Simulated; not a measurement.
# CsCaF3 (Pm-3m): what size, symmetry and threads cost in G0W0

How does the cost of G0W0 grow with the cell? The test case is CsCaF3 (Pm-3m).

Main program and level: unnamed code; G0W0 on r2SCAN, plane waves, PAW.

## 1. Set-up

The structure is cubic, space group Pm-3m (No. 221). Conventional cell: a = 4.521 Å, b = 4.521 Å, c = 4.521 Å, α = 90.00°, β = 90.00°, γ = 90.00°. Nearest to Cs lie 12 F at 3.20 Å. Nearest to Ca lie 6 F at 2.26 Å. Nearest to F lie 2 Ca at 2.26 Å and 4 Cs at 3.20 Å. Farther neighbours and most contacts between anions are not listed.

The cell and positions are those that the Materials Project relaxed with its own functionals (PBE, PBE+U or r2SCAN), kept fixed. Spin-orbit coupling is left out unless a step names it. The default PAW set here is soft_2. Its files were made with PBE.

## 2. 5 atoms (1×1×1 cells), 2×2×2 mesh

G0W0 replaces the xc potential by the self-energy, built once from these orbitals. Only a window of levels is corrected, while the sums run over the empty bands that the input names.

Input file input.yaml:

```yaml
crystal:
  lattice:
    - [4.52053103, 0.0, 0.0]
    - [0.0, 4.52053103, 0.0]
    - [0.0, 0.0, 4.52053103]
  atoms:
    - { symbol: Cs, position: [0.0, 0.0, 0.0] }
    - { symbol: Ca, position: [0.5, 0.5, 0.5] }
    - { symbol: F, position: [0.0, 0.5, 0.5] }
    - { symbol: F, position: [0.5, 0.0, 0.5] }
    - { symbol: F, position: [0.5, 0.5, 0.0] }
kpoints:
  mp_grid: { grid: [2, 2, 2] }
hamiltonian:
  xc: r2scan
scf:
  occupations: { method: fixed }
gw:
  n_empty_bands: 97
  ecut_chi: 60.0
  qp_bands: [v1, c1]
  qp_kpoints: band_edges
  screening: { model: contour_deformation }
```

Run with:

```sh
dft run input.yaml --threads 16 --pin off --max-ram 36864MiB --backend cpu --events-out ev --progress --plain --runs-dir out
```

Numbers of over 12 decimals in the logs are rounded to 6 here.

Log:

```text
Engine: dft, aarch64-unknown-linux-gnu
Pseudopotentials: kind: paw
Pseudopotential: Cs, paw, valence charge 9, recommended cutoff 500 eV (meta_gga), Cs.paw
Pseudopotential: Ca, paw, valence charge 10, recommended cutoff 500 eV (meta_gga), Ca.paw
Pseudopotential: F, paw, valence charge 7, recommended cutoff 500 eV (meta_gga), F.paw
Functional definition: r2SCAN
  parameter k0 = 0.174
  parameter k1 = 0.065
  parameter a1 = 4.9479
  exchange = r2scan_x(k0 = k0, k1 = k1, a1 = a1)
  correlation = r2scan_c
Crystal: 5 atoms, lattice volume = 92.378 Å³
Basis set: ecut = 500 eV, 2325 PW (Γ), exchange–correlation on 144×144×144 points (64 copies of the dense FFT grid, shifted against one another)
Bands: 25, of which v1, the nominal top of the filled ones, is band 20 counted from 1 (19 counted from 0)
Symmetry: 48 space group operations
Space group: Pm-3m (ITA 221), of the structure as read, at distance tolerance 4.5e-5 Å
k-points: 4 of 8
Non-local potential: Cs, projectors of the file, l = 0: 3, l = 1: 2, l = 2: 2, l = 3: 2
Non-local potential: Ca, projectors of the file, l = 0: 3, l = 1: 2, l = 2: 2
Non-local potential: F, projectors of the file, l = 0: 2, l = 1: 2, l = 2: 1
PAW form: soft (Blöchl's): semilocal exchange-correlation on the pseudo side does not see the compensation charge
PAW frozen core: Cs, regenerated for the run's functional (the file was generated under x = pbe(κ = 0.804, μ = 0.219515), c = pbe(β = 0.066725))
PAW frozen core: Ca, regenerated for the run's functional (the file was generated under x = pbe(κ = 0.804, μ = 0.219515), c = pbe(β = 0.066725))
PAW frozen core: F, regenerated for the run's functional (the file was generated under x = pbe(κ = 0.804, μ = 0.219515), c = pbe(β = 0.066725))
PAW one-centre angular grid: Cs, 302 points (default); XC on 160 Gauss nodes
PAW one-centre angular grid: Ca, 302 points (default); XC on 160 Gauss nodes
PAW one-centre angular grid: F, 302 points (default); XC on 160 Gauss nodes
Initial density: superposition of atomic densities (neutral atoms: chi_scale 0, normalization atom), corrected by the library's trained network
Initial wavefunctions: pseudopotential atomic-orbital guess
Functional: x = r2scan, c = r2scan; τ floored in thin density (d = 2e-4 eV/Å³)
SCF iter   1: F=—  HF=-9946.699312 eV  |F-HF|=—  |Δ(HF+E_count)|=         —  Δρ=8.65e-3  dr2=7.17e-2  dr2_τ=9.56e-2  ethr=1.77e-3  ⟨swp⟩=5.0  Hψ=407  notcnv=0  defer=10
preconditioner: auto → Resta (q_TF=auto, 2.373 Å⁻¹)  ε∞=2.8  [insulator: Δε(μ)=8.323 eV  Ē_g=17.971 eV  n_scr=18 (ndim 8)  ℏωp=23.8 eV  f_vac=0.027  ε∞_Penn≈2.8]
SCF iter   2: F=—  HF=-9946.808860 eV  |F-HF|=—  |Δ(HF+E_count)|=   1.10e-1  Δρ=3.81e-3  dr2=7.02e-3  dr2_τ=1.41e-3  ethr=1.79e-4  ⟨swp⟩=2.5  Hψ=226  notcnv=0  defer=8
SCF iter   3: F=—  HF=-9946.807022 eV  |F-HF|=—  |Δ(HF+E_count)|=   1.84e-3  Δρ=1.42e-3  dr2=1.40e-3  dr2_τ=1.67e-4  ethr=1.76e-5  ⟨swp⟩=2.5  Hψ=158  notcnv=0  defer=9
SCF iter   4: F=—  HF=-9946.806577 eV  |F-HF|=—  |Δ(HF+E_count)|=   4.45e-4  Δρ=3.13e-4  dr2=4.24e-5  dr2_τ=9.45e-6  ethr=3.50e-6  ⟨swp⟩=2.2  Hψ=169  notcnv=0  defer=9
SCF iter   5: F=—  HF=-9946.806590 eV  |F-HF|=—  |Δ(HF+E_count)|=   1.32e-5  Δρ=4.59e-5  dr2=1.93e-6  dr2_τ=1.62e-7  ethr=1.06e-7  ⟨swp⟩=2.0  Hψ=164  notcnv=0  defer=9
SCF iter   6: F=—  HF=-9946.806590 eV  |F-HF|=—  |Δ(HF+E_count)|=   3.04e-7  Δρ=1.61e-5  dr2=2.41e-7  dr2_τ=2.14e-8  ethr=4.83e-9  ⟨swp⟩=2.0  Hψ=176  notcnv=0  defer=8
SCF iter   7: F=-9946.806590 eV  HF=-9946.806590 eV  |F-HF|=1.02e-8  |Δ(HF+E_count)|=   3.66e-9  Δρ=3.65e-6  dr2=1.33e-8  dr2_τ=3.86e-10  ethr=2.50e-10  ⟨swp⟩=11.5  Hψ=528  notcnv=0
SCF 1 converged in 7 iterations: F = -9946.806590 eV  dr2 = 1.33e-8
[...]
NSCF: frozen V_eff on 4 k-points
G₀W₀ screening: q 1/4
[... further progress lines ...]
SCF converged after 7 iterations
Free energy (F): -9946.806590 eV
Harris-Foulkes:  -9946.806590 eV  (|F-HF|=1.02e-8)
Internal energy: -9946.806590 eV  (E = F + TS)
E sigma→0 (E₀):  -9946.806590 eV
Fermi energy:    2.133376 eV
--- Per-component energies (eV) ---
  E_band       = -284.097731
  E_kinetic    = 1048.828322
  E_local      = -2885.479581  (includes V_loc(G=0)·N_el)
  E_nonlocal   = 310.460449
  E_hartree    = 1086.196184
  E_xc         = -540.896184
  E_vxc        = -686.081308  (∫ρ·V_xc dr)
  E_paw        = -6565.897205  (= ΣΔE_a)
  E_vpaw       = -288.810140  (= ΣTr[D̂ρ^β])
  E_aug_tail   = 0.003196  (compensation charges beyond the density's cutoff)
  E_vtau       = 44.584649  (kinetic-family band-sum trace: ∫τ·v_τ [+ j·A + Jᵃ·Aᵃ] dr)
  E_ewald      = -2399.756811
  E_core_change = -0.264961  (= ΣΔE_core)
  E_smearing   = -0.000000  (= −TS)
  E_closure    = 0.000000  (closes the sum)
  Σ components = -9946.806590   (vs F -9946.806590, Δ=0.00e0)
--- Band table (eV) ---
  k-point 0: bands = [... 16 lower, 1.7514, 2.1116, 2.1116, 2.1116, 10.1530, 10.9679, 10.9679, 11.4395, ... 1 higher]
  k-point 1: bands = [... 16 lower, 1.7566, 1.7566, 1.8943, 1.8943, 11.6893, 11.8888, 11.9293, 12.5154, ... 1 higher]
  k-point 2: bands = [... 16 lower, 1.6519, 1.9574, 1.9574, 2.1234, 11.7124, 12.0066, 12.0066, 12.1999, ... 1 higher]
  k-point 3: bands = [... 16 lower, 1.6742, 2.1334, 2.1334, 2.1334, 11.8651, 11.8651, 11.8651, 13.0511, ... 1 higher]
--- G₀W₀: contour deformation, 5 samples at zero and on the imaginary axis and 1 off it, 8 q-points, 97 empty bands' worth ---
  eigenvalues of the whole cell's RPA ε∞ on this k-mesh (on a slab, of 1 + 4πα/V) = 2.1961, 2.1961, 2.1961; static W/v taken at q = 0 is 0.455358
  gw.qp_kpoints: band_edges: 4 of 4 stored k-points solved, in 1 pass; an edge of the gap read off the rows below is read off those points alone
    ik  band        ε_KS         Σx   Σc(E_QP)       V_xc       Z   E_QP_lin       E_QP  E_QP is
     0    20      2.1116   -31.1219     5.2556   -24.1600  0.8057     0.3752     0.4054  root
     0    21     10.1530    -5.5645    -3.2541    -9.7787  0.8853    11.1178    11.1131  root
     1    20      1.8943   -31.3291     5.3855   -24.1931  0.8033     0.1112     0.1439  root
     1    21     11.6893    -6.3777    -3.0685   -10.6945  0.8782    12.9464    12.9377  root
     2    20      2.1234   -31.2128     5.3915   -24.0833  0.8019     0.3529     0.3854  root
     2    21     11.7124    -6.6370    -3.2188   -11.4139  0.8780    13.2842    13.2705  root
     3    20      2.1334   -31.2599     5.3969   -24.1216  0.8018     0.3594     0.3921  root
     3    21     11.8651    -5.4815    -3.1740    -9.9881  0.8815    13.2074    13.1977  root
```

It took 1.4 s on 16 threads of Arm Neoverse V2, shared host; peak memory 0.6 GiB; 12 s of CPU time.

This step gave:

| Property | Result |
| --- | --- |
| bands summed | 117 |
| RPA ε∞ on this mesh (eigenvalues) | 2.196, 2.196, 2.196 |
| plane waves in the screening matrix | 93 |
| q-points in the mesh | 8 |
| G0W0 gap on the mesh | 10.71 eV |
| k of the valence top | 0, 0, 0 |
| k of the conduction bottom | 0, 0, 0 |
| starting gap on the mesh | 8.020 eV |
| Z at the valence top | 0.8057 |
| Z at the conduction bottom | 0.8853 |
| least direct G0W0 gap on the computed points | 10.71 eV |

The gap on the mesh goes from 8.02 eV to 10.71 eV, a correction of +2.69 eV, though a band edge has moved to another state.

## 3. No symmetry, 2×2×2 mesh

Edit input.yaml of step 2 so:

```diff
@@ -11,2 +11,3 @@
     - { symbol: F, position: [0.5, 0.5, 0.0] }
+  symmetry: { detect: false }
 kpoints:
```

Log:

```text
[...]
Crystal: 5 atoms, lattice volume = 92.378 Å³
Basis set: ecut = 500 eV, 2325 PW (Γ), exchange–correlation on 144×144×144 points (64 copies of the dense FFT grid, shifted against one another)
Bands: 25, of which v1, the nominal top of the filled ones, is band 20 counted from 1 (19 counted from 0)
Symmetry: 1 space group operations
k-points: 8
[...]
3    21     11.7124    -6.6370    -3.2188   -11.4139  0.8780    13.2841    13.2704  root
[...]
6    20      2.1235   -31.2128     5.3915   -24.0833  0.8019     0.3531     0.3856  root
     6    21     11.7124    -6.6370    -3.2188   -11.4139  0.8780    13.2841    13.2704  root
     7    20      2.1335   -31.2598     5.3969   -24.1216  0.8018     0.3596     0.3923  root
     7    21     11.8651    -5.4815    -3.1740    -9.9881  0.8815    13.2074    13.1977  root
[key lines of the parts left out:]
SCF converged after 7 iterations
Free energy (F): -9946.806590 eV
Fermi energy:    2.133522 eV
```

It took 2.4 s on 16 threads; peak memory 0.78 GiB; 26 s of CPU time.

Numbers from this step:

| Item | Value |
| --- | --- |
| bands summed | 117 |
| RPA ε∞ on this mesh (eigenvalues) | 2.196, 2.196, 2.196 |
| plane waves in the screening matrix | 93 |
| G0W0 gap on the mesh | 10.71 eV |
| k of the valence top | 0, 0, 0 |
| k of the conduction bottom | 0, 0, 0 |
| starting gap on the mesh | 8.020 eV |
| least direct G0W0 gap on the computed points | 10.71 eV |

Against the run with 2×2×2 mesh, 97 empty bands, screening to 60 eV, the gap moves by −0.0002 eV.

## 4. 1 thread, 2×2×2 mesh

Edit input.yaml of step 3 so:

```diff
@@ -11,3 +11,2 @@
     - { symbol: F, position: [0.5, 0.5, 0.0] }
-  symmetry: { detect: false }
 kpoints:
```

Run with:

```sh
dft run input.yaml --threads 1 --pin off --max-ram 36864MiB --backend cpu --events-out ev --progress --plain --runs-dir out
```

Log:

```text
[...]
Crystal: 5 atoms, lattice volume = 92.378 Å³
Basis set: ecut = 500 eV, 2325 PW (Γ), exchange–correlation on 144×144×144 points (64 copies of the dense FFT grid, shifted against one another)
Bands: 25, of which v1, the nominal top of the filled ones, is band 20 counted from 1 (19 counted from 0)
Symmetry: 48 space group operations
[...]
k-points: 4 of 8
[...]
1    20      1.8943   -31.3291     5.3855   -24.1931  0.8033     0.1112     0.1439  root
     1    21     11.6893    -6.3777    -3.0685   -10.6945  0.8782    12.9464    12.9377  root
     2    20      2.1234   -31.2128     5.3915   -24.0833  0.8019     0.3529     0.3854  root
     2    21     11.7124    -6.6370    -3.2188   -11.4139  0.8780    13.2842    13.2705  root
     3    20      2.1334   -31.2599     5.3969   -24.1216  0.8018     0.3594     0.3921  root
     3    21     11.8651    -5.4815    -3.1740    -9.9881  0.8815    13.2074    13.1977  root
[key lines of the parts left out:]
SCF converged after 7 iterations
Free energy (F): -9946.806590 eV
Fermi energy:    2.133376 eV
```

Run time: 8.1 s. Hardware: 1 thread; peak memory 0.45 GiB.

This step gave:

* bands summed: 117
* RPA ε∞ on this mesh (eigenvalues): 2.196, 2.196, 2.196
* plane waves in the screening matrix: 93
* G0W0 gap on the mesh: 10.71 eV
* k of the valence top: 0, 0, 0
* k of the conduction bottom: 0, 0, 0
* starting gap on the mesh: 8.020 eV
* least direct G0W0 gap on the computed points: 10.71 eV

Against the run with 2×2×2 mesh, 97 empty bands, screening to 60 eV, the gap moves by +0.000 eV.

## 5. 2 threads, 2×2×2 mesh

input.yaml is that of step 4.

Run with:

```sh
dft run input.yaml --threads 2 --pin off --max-ram 36864MiB --backend cpu --events-out ev --progress --plain --runs-dir out
```

Log:

```text
[...]
Crystal: 5 atoms, lattice volume = 92.378 Å³
Basis set: ecut = 500 eV, 2325 PW (Γ), exchange–correlation on 144×144×144 points (64 copies of the dense FFT grid, shifted against one another)
Bands: 25, of which v1, the nominal top of the filled ones, is band 20 counted from 1 (19 counted from 0)
Symmetry: 48 space group operations
[...]
k-points: 4 of 8
[...]
1    20      1.8943   -31.3291     5.3855   -24.1931  0.8033     0.1112     0.1439  root
     1    21     11.6893    -6.3777    -3.0685   -10.6945  0.8782    12.9464    12.9377  root
     2    20      2.1234   -31.2128     5.3915   -24.0833  0.8019     0.3529     0.3854  root
     2    21     11.7124    -6.6370    -3.2188   -11.4139  0.8780    13.2842    13.2705  root
     3    20      2.1334   -31.2599     5.3969   -24.1216  0.8018     0.3594     0.3921  root
     3    21     11.8651    -5.4815    -3.1740    -9.9881  0.8815    13.2074    13.1977  root
[key lines of the parts left out:]
SCF converged after 7 iterations
Free energy (F): -9946.806590 eV
Fermi energy:    2.133376 eV
```

It took 4.8 s on 2 threads; peak memory 0.49 GiB; 8.8 s of CPU time.

This step gave:

* bands summed: 117
* RPA ε∞ on this mesh (eigenvalues): 2.196, 2.196, 2.196
* plane waves in the screening matrix: 93
* G0W0 gap on the mesh: 10.71 eV
* k of the valence top: 0, 0, 0
* k of the conduction bottom: 0, 0, 0
* starting gap on the mesh: 8.020 eV
* least direct G0W0 gap on the computed points: 10.71 eV

Against the run with 2×2×2 mesh, 97 empty bands, screening to 60 eV, the gap moves by +0.000 eV.

## 6. 4 threads, 2×2×2 mesh

input.yaml is that of step 5.

Run with:

```sh
dft run input.yaml --threads 4 --pin off --max-ram 36864MiB --backend cpu --events-out ev --progress --plain --runs-dir out
```

Log:

```text
[...]
Crystal: 5 atoms, lattice volume = 92.378 Å³
Basis set: ecut = 500 eV, 2325 PW (Γ), exchange–correlation on 144×144×144 points (64 copies of the dense FFT grid, shifted against one another)
Bands: 25, of which v1, the nominal top of the filled ones, is band 20 counted from 1 (19 counted from 0)
Symmetry: 48 space group operations
[...]
k-points: 4 of 8
[...]
1    20      1.8943   -31.3291     5.3855   -24.1931  0.8033     0.1112     0.1439  root
     1    21     11.6893    -6.3777    -3.0685   -10.6945  0.8782    12.9464    12.9377  root
     2    20      2.1234   -31.2128     5.3915   -24.0833  0.8019     0.3529     0.3854  root
     2    21     11.7124    -6.6370    -3.2188   -11.4139  0.8780    13.2842    13.2705  root
     3    20      2.1334   -31.2599     5.3969   -24.1216  0.8018     0.3594     0.3921  root
     3    21     11.8651    -5.4815    -3.1740    -9.9881  0.8815    13.2074    13.1977  root
[key lines of the parts left out:]
SCF converged after 7 iterations
Free energy (F): -9946.806590 eV
Fermi energy:    2.133376 eV
```

The job ended after 2.5 s (4 threads; peak memory 0.59 GiB; 8.5 s of CPU time).

(Unchanged from step 3.)

Against the run with 2×2×2 mesh, 97 empty bands, screening to 60 eV, the gap moves by +0.000 eV.

## 7. 8 threads, 2×2×2 mesh

input.yaml is that of step 6.

Run with:

```sh
dft run input.yaml --threads 8 --pin off --max-ram 36864MiB --backend cpu --events-out ev --progress --plain --runs-dir out
```

Log:

```text
[...]
Crystal: 5 atoms, lattice volume = 92.378 Å³
Basis set: ecut = 500 eV, 2325 PW (Γ), exchange–correlation on 144×144×144 points (64 copies of the dense FFT grid, shifted against one another)
Bands: 25, of which v1, the nominal top of the filled ones, is band 20 counted from 1 (19 counted from 0)
Symmetry: 48 space group operations
[...]
k-points: 4 of 8
[...]
1    20      1.8943   -31.3291     5.3855   -24.1931  0.8033     0.1112     0.1439  root
     1    21     11.6893    -6.3777    -3.0685   -10.6945  0.8782    12.9464    12.9377  root
     2    20      2.1234   -31.2128     5.3915   -24.0833  0.8019     0.3529     0.3854  root
     2    21     11.7124    -6.6370    -3.2188   -11.4139  0.8780    13.2842    13.2705  root
     3    20      2.1334   -31.2599     5.3969   -24.1216  0.8018     0.3594     0.3921  root
     3    21     11.8651    -5.4815    -3.1740    -9.9881  0.8815    13.2074    13.1977  root
[key lines of the parts left out:]
SCF converged after 7 iterations
Free energy (F): -9946.806590 eV
Fermi energy:    2.133376 eV
```

Run time: 1.7 s. Hardware: 8 threads; peak memory 0.59 GiB; 9.7 s of CPU time.

(Unchanged from step 3.)

Against the run with 2×2×2 mesh, 97 empty bands, screening to 60 eV, the gap moves by +0.000 eV.

## 8. 10 atoms (2×1×1 cells), 1×2×2 mesh

Input file input.yaml:

```yaml
crystal:
  lattice:
    - [9.04106206, 0.0, 0.0]
    - [0.0, 4.52053103, 0.0]
    - [0.0, 0.0, 4.52053103]
  atoms:
    - { symbol: Cs, position: [0.0, 0.0, 0.0] }
    - { symbol: Ca, position: [0.25, 0.5, 0.5] }
    - { symbol: F, position: [0.0, 0.5, 0.5] }
    - { symbol: F, position: [0.25, 0.0, 0.5] }
    - { symbol: F, position: [0.25, 0.5, 0.0] }
    - { symbol: Cs, position: [0.5, 0.0, 0.0] }
    - { symbol: Ca, position: [0.75, 0.5, 0.5] }
    - { symbol: F, position: [0.5, 0.5, 0.5] }
    - { symbol: F, position: [0.75, 0.0, 0.5] }
    - { symbol: F, position: [0.75, 0.5, 0.0] }
kpoints:
  mp_grid: { grid: [1, 2, 2] }
hamiltonian:
  xc: r2scan
scf:
  occupations: { method: fixed }
gw:
  n_empty_bands: 194
  ecut_chi: 60.0
  qp_bands: [v1, c1]
  qp_kpoints: band_edges
  screening: { model: contour_deformation }
```

Run with:

```sh
dft run input.yaml --threads 16 --pin off --max-ram 36864MiB --backend cpu --events-out ev --progress --plain --runs-dir out
```

Log:

```text
[...]
Crystal: 10 atoms, lattice volume = 184.756 Å³
Basis set: ecut = 500 eV, 4685 PW (Γ), exchange–correlation on 288×144×144 points (64 copies of the dense FFT grid, shifted against one another)
Bands: 50, of which v1, the nominal top of the filled ones, is band 40 counted from 1 (39 counted from 0)
Symmetry: 32 space group operations
[...]
k-points: 3 of 4
[...]
0    40      2.1116   -31.1219     5.2562   -24.1600  0.8057     0.3757     0.4059  root
     0    41     10.1530    -5.5645    -3.2526    -9.7787  0.8853    11.1194    11.1146  root
     1    40      2.1233   -31.2129     5.3908   -24.0833  0.8018     0.3520     0.3846  root
     1    41     11.6893    -6.3777    -3.0681   -10.6945  0.8782    12.9468    12.9381  root
     2    40      2.1333   -31.2599     5.3964   -24.1216  0.8018     0.3588     0.3915  root
     2    41     11.7124    -6.6370    -3.2181   -11.4139  0.8780    13.2849    13.2712  root
[key lines of the parts left out:]
SCF converged after 8 iterations
Free energy (F): -19893.613180 eV
Fermi energy:    2.133304 eV
```

Run time: 3.9 s. Hardware: 16 threads; peak memory 1.2 GiB; 39 s of CPU time.

Numbers from this step:

| Item | Value |
| --- | --- |
| bands summed | 234 |
| RPA ε∞ on this mesh (eigenvalues) | 2.196, 2.196, 2.196 |
| plane waves in the screening matrix | 187 |
| G0W0 gap on the mesh | 10.71 eV |
| k of the valence top | 0, 0, 0 |
| k of the conduction bottom | 0, 0, 0 |
| starting gap on the mesh | 8.020 eV |
| least direct G0W0 gap on the computed points | 10.71 eV |

The gap on the mesh goes from 8.02 eV to 10.71 eV, a correction of +2.69 eV, though a band edge has moved to another state.

(Continued in part 2 of 2.)

[Paths, hosts, dates, memory and timing lines, banners, echoed tables and standing remarks are left out of the program output.]

[Logs are printed without paths, hosts, clocks, repeated set-up lines and the standing remarks that a program may print on its own settings, such as how far it seeks lower states.]

[Runs of the session that timed out or met a known fault of the program may be left out.]

[Cells called generated may have been cut or substituted from an entry of the Crystallography Open Database or the Materials Project.]

[Hosts, paths, dates, database ids (printed as entryN), source tags and the programs' standing remarks are cut or masked in the printed files.]
